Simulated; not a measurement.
# Calculated records

## BeTe (model cell, started as NiAs type): the cell at rest

The structure is hexagonal, space group P6_3/mmc (No. 194). Conventional cell: a = 3.804 Å, b = 3.804 Å, c = 5.971 Å, α = 90.00°, β = 90.00°, γ = 120.00°. Be has 6 Te at 2.66 Å nearest. Nearest to Te lie 6 Be at 2.66 Å. Farther neighbours and most contacts between anions are not listed.

```
method                                       : DFT PBEsol, scalar-relativistic, plane waves, PAW; PAW set soft_1
program                                      : unnamed code
settings of one run                          : cutoff 420 eV, 12×12×8 k-mesh, Methfessel-Paxton occupations, smearing width 0.2 eV, PAW set soft 1
cost                                         : 4 runs, 21 s in all on 4 threads of Arm Neoverse V1, shared host (the runs of this entry)
notes                                        : The structure was built from a prototype and need not be the compound’s stable phase. Spin-orbit coupling is left out, which can matter for the heavy elements here. The PAW files were made for PBE and serve the other functionals too. The starting cell was built on a prototype and not taken from a measurement, so the phase need not exist.
space group after relaxation (within 0.01 Å) : P6_3/mmc
lattice constant a                           : 3.804 Å
lattice constant b                           : 3.804 Å
lattice constant c                           : 5.971 Å
volume per atom                              : 18.7 Å³
```

The forces vanish by symmetry and the pressure is -0.002 GPa, within the tolerances set. The cell now holds 18.71 Å³/atom. The relaxation keeps the symmetry of its start, so it says nothing on stability against lower symmetry.

[Logs are printed without paths, hosts, clocks, repeated set-up lines and the standing remarks that a program may print on its own settings, such as how far it seeks lower states.]

[Hosts, paths, dates, database ids (printed as entryN), source tags and the programs' standing remarks are cut or masked in the printed files.]
